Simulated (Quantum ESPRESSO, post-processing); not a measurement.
# 1T-ZrSSe, 1 layer: a series in biaxial strain, part 8 of 8

Wanted: a table for 1T-ZrSSe, 1 layer against biaxial strain, and what can be fitted to it.

Quantum ESPRESSO 7.5; plane-wave DFT, PBE, GBRV ultrasoft pseudopotentials.

So far. Step 9 (Relaxation with pw.x, -3 %): The relaxation lowers the energy by 10 meV an atom. Step 12 (Relaxing the ions, 3 %): The relaxation lowers the energy by 9 meV an atom.

### 15. Relaxing the ions, 4 %

Level of this step: plane-wave DFT, PBE, GBRV ultrasoft pseudopotentials (Quantum ESPRESSO 7.5).

m8.relax.in

```
&control
  prefix = 'm8.relax'
  outdir = './out'
  pseudo_dir = './pseudo'
  nstep = 40
  forc_conv_thr = 0.0003
  calculation = 'relax'
  tstress = .true.
/
&system
  ibrav = 0
  nat = 3
  ntyp = 3
  ecutwfc = 50
  ecutrho = 250
  occupations = 'smearing'
  smearing = 'fd'
  degauss = 0.002
/
&electrons
  conv_thr = 1e-09
  mixing_beta = 0.4
  electron_maxstep = 120
  mixing_mode = 'plain'
/
&ions
/
ATOMIC_SPECIES
  Se  78.9710  se_pbe_v1.uspp.F.UPF
  Zr  91.2240  zr_pbe_v1.uspp.F.UPF
  S   32.0600  s_pbe_v1.4.uspp.F.UPF
CELL_PARAMETERS angstrom
  3.88966852768000 0.00000000000000 0.00000000000000
  -1.94483426384000 3.36855175800000 0.00000000000000
  0.00000000000000 0.00000000000000 18.30225778000000
ATOMIC_POSITIONS crystal
  Se  0.666666666700 0.333333333300 0.417251710600
  Zr  0.000000000000 0.000000000000 0.506841822500
  S   0.333333333300 0.666666666700 0.582657100300
K_POINTS automatic
  12 12 1 0 0 0
```

Launch:

```
> OMP_NUM_THREADS=1 mpirun -n 4 pw.x -nk 4 -in m8.relax.in > m8.relax.out
```

Output:

```text
[banner, memory and clock lines left out]
Program PWSCF v.7.5 starts
[...]
Message from routine setup:
[...]
number of electrons       =        24.00
     number of Kohn-Sham states=           16
     kinetic-energy cutoff     =      50.0000  Ry
     charge density cutoff     =     250.0000  Ry
[...]
number of k points=    19  Fermi-Dirac smearing, width (Ry)=  0.0020
[...]
Dense  grid:   108049 G-vectors     FFT dimensions: (  40,  40, 180)
[...]
negative rho (up, down):  6.185E-02 0.000E+00
     Starting wfcs are   21 randomized atomic wfcs
[...]
negative rho (up, down):  6.293E-02 0.000E+00
[...]
estimated scf accuracy    <       0.22508659 Ry
[...]
negative rho (up, down):  6.334E-02 0.000E+00
[...]
estimated scf accuracy    <       0.08839327 Ry
[...]
negative rho (up, down):  6.394E-02 0.000E+00
[...]
estimated scf accuracy    <       0.01005990 Ry
[...]
negative rho (up, down):  6.415E-02 0.000E+00
[...]
estimated scf accuracy    <       0.00545101 Ry
[...]
negative rho (up, down):  6.453E-02 0.000E+00
[...]
estimated scf accuracy    <       0.00107166 Ry
[...]
negative rho (up, down):  6.455E-02 0.000E+00
[...]
estimated scf accuracy    <       0.00016472 Ry
[...]
negative rho (up, down):  6.454E-02 0.000E+00
[...]
estimated scf accuracy    <       0.00000770 Ry
[...]
negative rho (up, down):  6.453E-02 0.000E+00
[...]
estimated scf accuracy    <       0.00000734 Ry
[...]
negative rho (up, down):  6.453E-02 0.000E+00
[...]
estimated scf accuracy    <       0.00000009 Ry
[...]
negative rho (up, down):  6.453E-02 0.000E+00
[...]
estimated scf accuracy    <       0.00000003 Ry
[...]
negative rho (up, down):  6.453E-02 0.000E+00
[...]
estimated scf accuracy    <          3.7E-09 Ry
[...]
negative rho (up, down):  6.453E-02 0.000E+00
[...]
the Fermi energy is    -1.6063 ev
!    total energy              =    -167.16563982 Ry
     estimated scf accuracy    <          2.4E-10 Ry
     smearing contrib. (-TS)   =      -0.00000000 Ry
     internal energy E=F+TS    =    -167.16563982 Ry
[...]
one-electron contribution =    -559.01669218 Ry
     hartree contribution      =     279.58634880 Ry
     xc contribution           =     -55.76744809 Ry
     ewald contribution        =     168.03215164 Ry
     convergence has been achieved in  12 iterations
     negative rho (up, down):  6.453E-02 0.000E+00
[...]
Total force =     0.034030     Total SCF correction =     0.000052
[...]
negative rho (up, down):  6.453E-02 0.000E+00
[...]
negative rho (up, down):  6.461E-02 0.000E+00
[...]
negative rho (up, down):  6.461E-02 0.000E+00
[...]
estimated scf accuracy    <       0.00007983 Ry
[...]
negative rho (up, down):  6.461E-02 0.000E+00
[...]
estimated scf accuracy    <       0.00004739 Ry
[...]
negative rho (up, down):  6.461E-02 0.000E+00
[...]
estimated scf accuracy    <       0.00000166 Ry
[...]
negative rho (up, down):  6.461E-02 0.000E+00
[...]
estimated scf accuracy    <       0.00000176 Ry
[...]
negative rho (up, down):  6.461E-02 0.000E+00
[...]
estimated scf accuracy    <       0.00000048 Ry
[...]
negative rho (up, down):  6.461E-02 0.000E+00
[...]
estimated scf accuracy    <       0.00000008 Ry
[...]
negative rho (up, down):  6.462E-02 0.000E+00
[...]
estimated scf accuracy    <          8.1E-09 Ry
[...]
negative rho (up, down):  6.462E-02 0.000E+00
[...]
the Fermi energy is    -1.5968 ev
!    total energy              =    -167.16669694 Ry
     estimated scf accuracy    <          7.4E-10 Ry
     smearing contrib. (-TS)   =      -0.00000000 Ry
     internal energy E=F+TS    =    -167.16669694 Ry
[...]
one-electron contribution =    -560.88629336 Ry
     hartree contribution      =     280.52742442 Ry
     xc contribution           =     -55.77989428 Ry
     ewald contribution        =     168.97206628 Ry
     convergence has been achieved in   8 iterations
     negative rho (up, down):  6.462E-02 0.000E+00
[...]
Total force =     0.028100     Total SCF correction =     0.000060
[...]
negative rho (up, down):  6.462E-02 0.000E+00
[...]
WARNING: bfgs curvature condition failed, Theta= 0.969
[...]
negative rho (up, down):  6.468E-02 0.000E+00
[...]
negative rho (up, down):  6.468E-02 0.000E+00
[...]
estimated scf accuracy    <       0.00009513 Ry
[...]
negative rho (up, down):  6.468E-02 0.000E+00
[...]
estimated scf accuracy    <       0.00005395 Ry
[...]
negative rho (up, down):  6.468E-02 0.000E+00
[...]
estimated scf accuracy    <       0.00000187 Ry
[...]
negative rho (up, down):  6.469E-02 0.000E+00
[...]
estimated scf accuracy    <       0.00000161 Ry
[...]
negative rho (up, down):  6.469E-02 0.000E+00
[...]
estimated scf accuracy    <       0.00000018 Ry
[...]
negative rho (up, down):  6.469E-02 0.000E+00
[...]
estimated scf accuracy    <       0.00000012 Ry
[...]
negative rho (up, down):  6.469E-02 0.000E+00
[...]
estimated scf accuracy    <          9.2E-09 Ry
[...]
negative rho (up, down):  6.469E-02 0.000E+00
[...]
estimated scf accuracy    <          7.9E-10 Ry
[...]
negative rho (up, down):  6.469E-02 0.000E+00
[...]
the Fermi energy is    -1.5823 ev
!    total energy              =    -167.16762938 Ry
     estimated scf accuracy    <          2.3E-11 Ry
     smearing contrib. (-TS)   =      -0.00000000 Ry
     internal energy E=F+TS    =    -167.16762938 Ry
[...]
one-electron contribution =    -562.95249776 Ry
     hartree contribution      =     281.56730361 Ry
     xc contribution           =     -55.79375524 Ry
     ewald contribution        =     170.01132002 Ry
     convergence has been achieved in   9 iterations
     negative rho (up, down):  6.469E-02 0.000E+00
[...]
Total force =     0.021472     Total SCF correction =     0.000012
[...]
negative rho (up, down):  6.469E-02 0.000E+00
[...]
negative rho (up, down):  6.476E-02 0.000E+00
[...]
negative rho (up, down):  6.476E-02 0.000E+00
[...]
estimated scf accuracy    <       0.00021633 Ry
[...]
negative rho (up, down):  6.476E-02 0.000E+00
[...]
estimated scf accuracy    <       0.00011394 Ry
[...]
negative rho (up, down):  6.477E-02 0.000E+00
[...]
estimated scf accuracy    <       0.00000422 Ry
[...]
negative rho (up, down):  6.477E-02 0.000E+00
[...]
estimated scf accuracy    <       0.00000389 Ry
[...]
negative rho (up, down):  6.477E-02 0.000E+00
[...]
estimated scf accuracy    <       0.00000071 Ry
[...]
negative rho (up, down):  6.477E-02 0.000E+00
[...]
estimated scf accuracy    <       0.00000028 Ry
[...]
negative rho (up, down):  6.477E-02 0.000E+00
[...]
estimated scf accuracy    <       0.00000001 Ry
[...]
negative rho (up, down):  6.477E-02 0.000E+00
[...]
estimated scf accuracy    <          1.2E-09 Ry
[...]
negative rho (up, down):  6.477E-02 0.000E+00
[...]
the Fermi energy is    -1.5767 ev
!    total energy              =    -167.16856011 Ry
     estimated scf accuracy    <          7.6E-11 Ry
     smearing contrib. (-TS)   =      -0.00000000 Ry
     internal energy E=F+TS    =    -167.16856011 Ry
[...]
one-electron contribution =    -566.06336053 Ry
     hartree contribution      =     283.13362018 Ry
     xc contribution           =     -55.81483391 Ry
     ewald contribution        =     171.57601414 Ry
     convergence has been achieved in   9 iterations
     negative rho (up, down):  6.477E-02 0.000E+00
[...]
Total force =     0.011362     Total SCF correction =     0.000025
[...]
negative rho (up, down):  6.477E-02 0.000E+00
[...]
negative rho (up, down):  6.483E-02 0.000E+00
[...]
negative rho (up, down):  6.482E-02 0.000E+00
[...]
estimated scf accuracy    <       0.00027383 Ry
[...]
negative rho (up, down):  6.483E-02 0.000E+00
[...]
estimated scf accuracy    <       0.00013549 Ry
[...]
negative rho (up, down):  6.483E-02 0.000E+00
[...]
estimated scf accuracy    <       0.00000547 Ry
[...]
negative rho (up, down):  6.484E-02 0.000E+00
[...]
estimated scf accuracy    <       0.00000556 Ry
[...]
negative rho (up, down):  6.484E-02 0.000E+00
[...]
estimated scf accuracy    <       0.00000137 Ry
[...]
negative rho (up, down):  6.484E-02 0.000E+00
[...]
estimated scf accuracy    <       0.00000037 Ry
[...]
negative rho (up, down):  6.484E-02 0.000E+00
[...]
estimated scf accuracy    <          7.2E-09 Ry
[...]
negative rho (up, down):  6.484E-02 0.000E+00
[...]
estimated scf accuracy    <          2.6E-09 Ry
[...]
negative rho (up, down):  6.484E-02 0.000E+00
[...]
estimated scf accuracy    <          1.2E-10 Ry
[...]
negative rho (up, down):  6.484E-02 0.000E+00
[...]
the Fermi energy is    -1.5749 ev
!    total energy              =    -167.16891659 Ry
     estimated scf accuracy    <          6.7E-12 Ry
     smearing contrib. (-TS)   =      -0.00000000 Ry
     internal energy E=F+TS    =    -167.16891659 Ry
[...]
one-electron contribution =    -569.55460589 Ry
     hartree contribution      =     284.89216131 Ry
     xc contribution           =     -55.83879092 Ry
     ewald contribution        =     173.33231891 Ry
     convergence has been achieved in  10 iterations
     negative rho (up, down):  6.484E-02 0.000E+00
[...]
Total force =     0.000360     Total SCF correction =     0.000006
[...]
negative rho (up, down):  6.484E-02 0.000E+00
[...]
negative rho (up, down):  6.484E-02 0.000E+00
[...]
negative rho (up, down):  6.484E-02 0.000E+00
[...]
estimated scf accuracy    <       0.00000012 Ry
[...]
negative rho (up, down):  6.484E-02 0.000E+00
[...]
estimated scf accuracy    <       0.00000009 Ry
[...]
negative rho (up, down):  6.484E-02 0.000E+00
[...]
estimated scf accuracy    <          5.4E-09 Ry
[...]
negative rho (up, down):  6.484E-02 0.000E+00
[...]
estimated scf accuracy    <          1.2E-09 Ry
[...]
negative rho (up, down):  6.484E-02 0.000E+00
[...]
estimated scf accuracy    <          2.6E-10 Ry
[...]
negative rho (up, down):  6.484E-02 0.000E+00
[...]
estimated scf accuracy    <          1.7E-11 Ry
[...]
negative rho (up, down):  6.484E-02 0.000E+00
[...]
the Fermi energy is    -1.5762 ev
!    total energy              =    -167.16891677 Ry
     estimated scf accuracy    <          5.9E-13 Ry
     smearing contrib. (-TS)   =      -0.00000000 Ry
     internal energy E=F+TS    =    -167.16891677 Ry
[...]
one-electron contribution =    -569.49758118 Ry
     hartree contribution      =     284.86335849 Ry
     xc contribution           =     -55.83839877 Ry
     ewald contribution        =     173.30370469 Ry
     convergence has been achieved in   7 iterations
     negative rho (up, down):  6.484E-02 0.000E+00
[...]
Total force =     0.000192     Total SCF correction =     0.000001
[...]
negative rho (up, down):  6.484E-02 0.000E+00
[...]
```

It took 2.5 min on 4 MPI ranks of Arm Neoverse V1, shared host; peak memory 0.76 GiB; 9.9 min of CPU time.

Relaxation path:

| step | energy less that of the first step (eV) | largest force (eV/Å) |
| --- | --- | --- |
| 1 | 0.0000 | 0.6445 |
| 2 | -0.0144 | 0.5295 |
| 3 | -0.0271 | 0.4024 |
| 4 | -0.0397 | 0.2105 |
| 5 | -0.0446 | 0.0066 |
| 6 | -0.0446 | 0.0040 |

The atoms that moved most (Å):

| atom | dx | dy | dz | length |
| --- | --- | --- | --- | --- |
| S3 | 0.000 | 0.000 | -0.074 | 0.074 |
| Se1 | 0.000 | 0.000 | 0.069 | 0.069 |

The relaxed structure:

```cif
data_structure
_symmetry_space_group_name_H-M 'P 1'
_symmetry_Int_Tables_number 1
_cell_length_a 3.8897
_cell_length_b 3.8897
_cell_length_c 18.3023
_cell_angle_alpha 90.000
_cell_angle_beta 90.000
_cell_angle_gamma 120.000
_cell_volume 239.81
loop_
_atom_site_label
_atom_site_type_symbol
_atom_site_fract_x
_atom_site_fract_y
_atom_site_fract_z
_atom_site_occupancy
Se1 Se 0.66667 0.33333 0.42101 1
Zr2 Zr 0.00000 0.00000 0.50711 1
S3 S 0.33333 0.66667 0.57863 1
```

The relaxation lowers the energy by 15 meV an atom.

This step gave:

* free energy: -2274.4490 eV
* Fermi energy: -1.576 eV

### 16. Self-consistent run, 4 %

m8.scf.in

```
&control
  prefix = 'm8.scf'
  outdir = './out'
  pseudo_dir = './pseudo'
  calculation = 'scf'
  tprnfor = .true.
  tefield = .true.
  dipfield = .true.
/
&system
  ibrav = 0
  nat = 3
  ntyp = 3
  ecutwfc = 40
  ecutrho = 200
  occupations = 'smearing'
  smearing = 'fd'
  degauss = 0.002
  edir = 3
  emaxpos = 0.97
  eopreg = 0.04
  eamp = 0.0
  nbnd = 16
/
&electrons
  conv_thr = 1e-09
  mixing_beta = 0.4
  electron_maxstep = 120
  mixing_mode = 'plain'
/
ATOMIC_SPECIES
  Se  78.9710  se_pbe_v1.uspp.F.UPF
  Zr  91.2240  zr_pbe_v1.uspp.F.UPF
  S   32.0600  s_pbe_v1.4.uspp.F.UPF
CELL_PARAMETERS angstrom
  3.88966852768000 0.00000000000000 0.00000000000000
  -1.94483426384000 3.36855175800000 0.00000000000000
  0.00000000000000 0.00000000000000 18.30225778000000
ATOMIC_POSITIONS crystal
  Se  0.666666666700 0.333333333300 0.421012020700
  Zr  0.000000000000 0.000000000000 0.507111549600
  S   0.333333333300 0.666666666700 0.578627063100
K_POINTS automatic
  12 12 1 0 0 0
```

Launch:

```
> OMP_NUM_THREADS=1 mpirun -n 4 pw.x -nk 4 -in m8.scf.in > m8.scf.out
```

Output:

```text
[banner, memory and clock lines left out]
Program PWSCF v.7.5 starts
[...]
number of electrons       =        24.00
     number of Kohn-Sham states=           16
     kinetic-energy cutoff     =      40.0000  Ry
     charge density cutoff     =     200.0000  Ry
[...]
number of k points=    74  Fermi-Dirac smearing, width (Ry)=  0.0020
[...]
Dense  grid:    77459 G-vectors     FFT dimensions: (  36,  36, 160)
[...]
negative rho (up, down):  6.004E-02 0.000E+00
[...]
Starting wfcs are   21 randomized atomic wfcs
[...]
negative rho (up, down):  6.093E-02 0.000E+00
[...]
estimated scf accuracy    <       0.21299659 Ry
[...]
negative rho (up, down):  6.140E-02 0.000E+00
[...]
estimated scf accuracy    <       0.06030215 Ry
[...]
negative rho (up, down):  6.182E-02 0.000E+00
[...]
estimated scf accuracy    <       0.01657582 Ry
[...]
negative rho (up, down):  6.204E-02 0.000E+00
[...]
estimated scf accuracy    <       0.01388086 Ry
[...]
negative rho (up, down):  6.245E-02 0.000E+00
[...]
estimated scf accuracy    <       0.00102306 Ry
[...]
negative rho (up, down):  6.246E-02 0.000E+00
[...]
estimated scf accuracy    <       0.00030562 Ry
[...]
negative rho (up, down):  6.246E-02 0.000E+00
[...]
estimated scf accuracy    <       0.00001788 Ry
[...]
negative rho (up, down):  6.245E-02 0.000E+00
[...]
estimated scf accuracy    <       0.00000817 Ry
[...]
negative rho (up, down):  6.245E-02 0.000E+00
[...]
estimated scf accuracy    <       0.00000134 Ry
[...]
negative rho (up, down):  6.245E-02 0.000E+00
[...]
estimated scf accuracy    <       0.00000001 Ry
[...]
negative rho (up, down):  6.245E-02 0.000E+00
[...]
estimated scf accuracy    <       0.00000002 Ry
[...]
negative rho (up, down):  6.245E-02 0.000E+00
[...]
Total length         33.2028 bohr
[...]
estimated scf accuracy    <       0.00000001 Ry
[...]
negative rho (up, down):  6.245E-02 0.000E+00
[...]
Computed dipole along edir(3) :
        Dipole                0.0188 Ry au,          0.0477 Debye
        Dipole field          0.0001 Ry au,
        Potential amp.       -0.0097 Ry
        Total length         33.2028 bohr
[...]
the Fermi energy is    -1.5768 ev
!    total energy              =    -167.16881041 Ry
     estimated scf accuracy    <          1.1E-10 Ry
     smearing contrib. (-TS)   =      -0.00000000 Ry
     internal energy E=F+TS    =    -167.16881041 Ry
[...]
one-electron contribution =    -569.49882687 Ry
     hartree contribution      =     284.86487885 Ry
     xc contribution           =     -55.83856984 Ry
     ewald contribution        =     173.30370473 Ry
     electric field correction =       0.00000273 Ry
     convergence has been achieved in  13 iterations
     negative rho (up, down):  6.245E-02 0.000E+00
[...]
Total force =     0.000346     Total SCF correction =     0.000041
[...]
```

The job ended after 64 s (4 MPI ranks; peak memory 0.67 GiB).

This step gave:

- free energy: -2274.4475 eV
- Fermi energy: -1.577 eV
- dipole along the normal: 0.009931 e·Å
- valence top, on the run's zero: -2.116 eV
- conduction bottom, on the run's zero: -0.9576 eV
- gap by band count: 1.159 eV

### 17. Ground state, 4 %

Level of this step: plane-wave DFT, PBE, PseudoDojo fully relativistic norm-conserving pseudopotentials (Quantum ESPRESSO 7.5).

m8.soc.in

```
&control
  prefix = 'm8.soc'
  outdir = './out'
  pseudo_dir = './pseudo'
  calculation = 'scf'
  tprnfor = .true.
/
&system
  ibrav = 0
  nat = 3
  ntyp = 3
  ecutwfc = 78
  ecutrho = 312
  occupations = 'smearing'
  smearing = 'fd'
  degauss = 0.002
  noncolin = .true.
  lspinorb = .true.
  nbnd = 40
/
&electrons
  conv_thr = 1e-07
  mixing_beta = 0.4
  electron_maxstep = 120
  mixing_mode = 'plain'
/
ATOMIC_SPECIES
  Se  78.9710  Se.dojo-fr-pbe-0.4-standard.upf
  Zr  91.2240  Zr.dojo-fr-pbe-0.4-standard.upf
  S   32.0600  S.dojo-fr-pbe-0.4-standard.upf
CELL_PARAMETERS angstrom
  3.88966852768000 0.00000000000000 0.00000000000000
  -1.94483426384000 3.36855175800000 0.00000000000000
  0.00000000000000 0.00000000000000 18.30225778000000
ATOMIC_POSITIONS crystal
  Se  0.666666666700 0.333333333300 0.421012020700
  Zr  0.000000000000 0.000000000000 0.507111549600
  S   0.333333333300 0.666666666700 0.578627063100
K_POINTS automatic
  6 6 1 0 0 0
```

Launch:

```
> OMP_NUM_THREADS=1 mpirun -n 4 pw.x -nk 2 -in m8.soc.in > m8.soc.out
```

Output:

```text
[banner, memory and clock lines left out]
Program PWSCF v.7.5 starts
[...]
Message from routine setup:
[...]
number of electrons       =        34.00
     number of Kohn-Sham states=           40
     kinetic-energy cutoff     =      78.0000  Ry
     charge density cutoff     =     312.0000  Ry
[...]
number of k points=     7  Fermi-Dirac smearing, width (Ry)=  0.0020
[...]
Dense  grid:   150789 G-vectors     FFT dimensions: (  45,  45, 200)
[...]
negative rho (up, down):  1.585E-05 0.000E+00
     Starting wfcs are   46 randomized atomic wfcs
[...]
negative rho (up, down):  1.818E-06 0.000E+00
[...]
estimated scf accuracy    <       0.21654227 Ry
[...]
negative rho (up, down):  6.769E-07 0.000E+00
[...]
estimated scf accuracy    <       0.05827527 Ry
[...]
negative rho (up, down):  2.190E-07 0.000E+00
[...]
estimated scf accuracy    <       0.00757603 Ry
[...]
negative rho (up, down):  9.394E-08 0.000E+00
[...]
estimated scf accuracy    <       0.00354227 Ry
[...]
estimated scf accuracy    <       0.00104858 Ry
[...]
estimated scf accuracy    <       0.00015389 Ry
[...]
estimated scf accuracy    <       0.00000518 Ry
[...]
estimated scf accuracy    <       0.00000392 Ry
[...]
estimated scf accuracy    <       0.00000027 Ry
[...]
the Fermi energy is    -1.2019 ev
!    total energy              =    -366.05546063 Ry
     estimated scf accuracy    <       0.00000004 Ry
     smearing contrib. (-TS)   =      -0.00000000 Ry
     internal energy E=F+TS    =    -366.05546063 Ry
[...]
one-electron contribution =   -1235.17324972 Ry
     hartree contribution      =     614.24060713 Ry
     xc contribution           =     -74.70504294 Ry
     ewald contribution        =     329.58222490 Ry
     convergence has been achieved in  10 iterations
[...]
Total force =     0.000878     Total SCF correction =     0.000929
[...]
```

Wall time 74 s (4 MPI ranks); peak memory 1.1 GiB.

Numbers from this step:

- free energy: -4980.4383 eV
- Fermi energy: -1.202 eV
- valence top, on the run's zero: -1.706 eV
- conduction bottom, on the run's zero: -0.6695 eV
- gap by band count: 1.037 eV

### 18. The series side by side

The series in one table, energies over the lowest:

| biaxial strain | energy (eV) | gap along the path (eV) | upper vacuum level over the valence top of the mesh (eV) | lower vacuum level over that top (eV) | gap with spin-orbit coupling (eV) |
| --- | --- | --- | --- | --- | --- |
| -4 % | 0.1102 | 0.1857 | 5.501 | 5.466 | 0.06101 |
| -3 % | 0.0607 | 0.335 | 5.598 | 5.581 | 0.2024 |
| -2 % | 0.0264 | 0.4764 | 5.687 | 5.69 | 0.3442 |
| -1 % | 0.0065 | 0.6088 | 5.768 | 5.792 | 0.4784 |
| 0 % | 0.0000 | 0.7331 | 5.841 | 5.888 | 0.604 |
| 1 % | 0.0061 | 0.8504 | 5.907 | 5.975 | 0.7223 |
| 2 % | 0.0241 | 0.9602 | 5.966 | 6.058 | 0.8364 |
| 3 % | 0.0532 | 1.063 | 6.019 | 6.133 | 0.9392 |
| 4 % | 0.0926 | 1.159 | 6.065 | 6.202 | 1.038 |

### 19. By hand

A parabola through the energies within ±2 % has E = 63.22 eV × ε² -0.050 eV × ε; for the curvature, over A = 12.114 Å² this is 63.22 × 1/12.114 × 16.02 = 84 N/m.

### 20. What came out

| Quantity | Value |
| --- | --- |
| C11 + C12 | 84 N/m |
| gap along the path, at -4 % and at 4 % | 0.19, 1.16 eV |
| upper vacuum level over the valence top of the mesh, at -4 % and at 4 % | 5.50, 6.07 eV |
| lower vacuum level over that top, at -4 % and at 4 % | 5.47, 6.20 eV |
| gap with spin-orbit coupling, at -4 % and at 4 % | 0.06, 1.04 eV |

In words: The series holds 9 members; C11 + C12: 84 N/m (PBE, GBRV ultrasoft). The energy is lowest near zero strain. From -4 % to 4 % the gap along the path rises from 0.19 to 1.16 eV. From -4 % to 4 % the upper vacuum level over the valence top of the mesh rises from 5.50 to 6.07 eV. From -4 % to 4 % the lower vacuum level over that top rises from 5.47 to 6.20 eV. From -4 % to 4 % the gap with spin-orbit coupling rises from 0.06 to 1.04 eV. Semilocal gaps are too small; the 1×1 cell can't ripple over many cells under compression as a free sheet would.

[Logs are printed without paths, hosts, clocks, repeated set-up lines and the standing remarks that a program may print on its own settings, such as how far it seeks lower states.]

[Hosts, paths, dates, database ids (printed as entryN), source tags and the programs' standing remarks are cut or masked in the printed files.]

[Maps of the electrostatic potential energy from the unnamed code leave out the sawtooth potential of an applied field or a dipole correction, so their vacuum need not be flat; planar profiles and work functions include it.]
